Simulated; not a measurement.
## 1T-PtSe2, 1 layer, Te on Se sites (48 atoms): a reference run and its variants

The cell holds 48 atoms: 16 Pt, 25 Se and 7 Te. Cell: a = 14.920 Å, b = 14.920 Å, c = 14.600 Å, α = 90.0°, β = 90.0°, γ = 120.0°. It derives from PtSe2 (1T-PtSe2) and Te2Pt. 1 layer of 1T-PtSe2 (a = 3.73 Å), 4 x 4 cells; 12 Å of vacuum; 7 of 32 Se replaced by Te at random; not relaxed, displaced by a Gaussian of 0.02 Å. Vacuum lies along c.

Geometry: as in the input.

Reference run: Kohn-Sham DFT, PBE, PAW (set soft_2, large core), plane waves, cutoff 420 eV, Γ point, gaussian smearing of 0.025 eV.

```
r.m.s. force component                           : 0.8278 eV/Å
gap (highest filled to lowest empty level) : 0.9922 eV
SCF cycles                                       : 15
time                                             : 48 s on 4 threads of Arm Neoverse V1, shared host
```

Q: Estimate how much each variant changes the results, and its time and memory.
- dispersion D3(BJ)
- cutoff 300 eV
- functional PBEsol
- cutoff 250 eV
- basis.ecutwfc = "18.4 Ry" and scf.occupations.method = "methfessel_paxton"

Each row is set against the plane-wave reference (Kohn-Sham DFT, PBE, PAW (set soft_2, large core), plane waves; r.m.s. force component 0.828 eV/Å). Energies are set beside the reference only for runs with its functional, potentials and electron count. Times are for 4 threads of Arm Neoverse V1, shared host. The reference's time includes grids, which some other runs skip.

```csv
run,"Δ force, r.m.s. (meV/Å)",share of r.m.s. force (%),Δ energy (meV/atom),Δ gap (eV),cycles,time,host memory (GiB)
reference,-,-,-,-,15,48 s,2.7
dispersion D3(BJ),36.1,4.36,-,0,15,41 s,2.7
cutoff 300 eV,21.0,2.54,84.2,-0.0041,14,25 s,1.9
functional PBEsol,228,27.5,-,-0.0223,15,38 s,2.7
cutoff 250 eV,45.4,5.49,708,-0.0242,14,20 s,1.5
basis.ecutwfc = "18.4 Ry" and scf.occupations.method = "methfessel_paxton",42.8,5.17,695,-0.0225,14,21 s,1.5
```

Among the changes of functional, dispersion, potentials or spin set against this reference, functional PBEsol moves the forces most, by 228 meV/Å r.m.s. (28 %). Among numerical settings the force difference runs from 21 meV/Å (cutoff 300 eV) to 45 meV/Å (cutoff 250 eV). 

[Logs are printed without paths, hosts, clocks, repeated set-up lines and the standing remarks that a program may print on its own settings, such as how far it seeks lower states.]

[Hosts, paths, dates, database ids (printed as entryN), source tags and the programs' standing remarks are cut or masked in the printed files.]
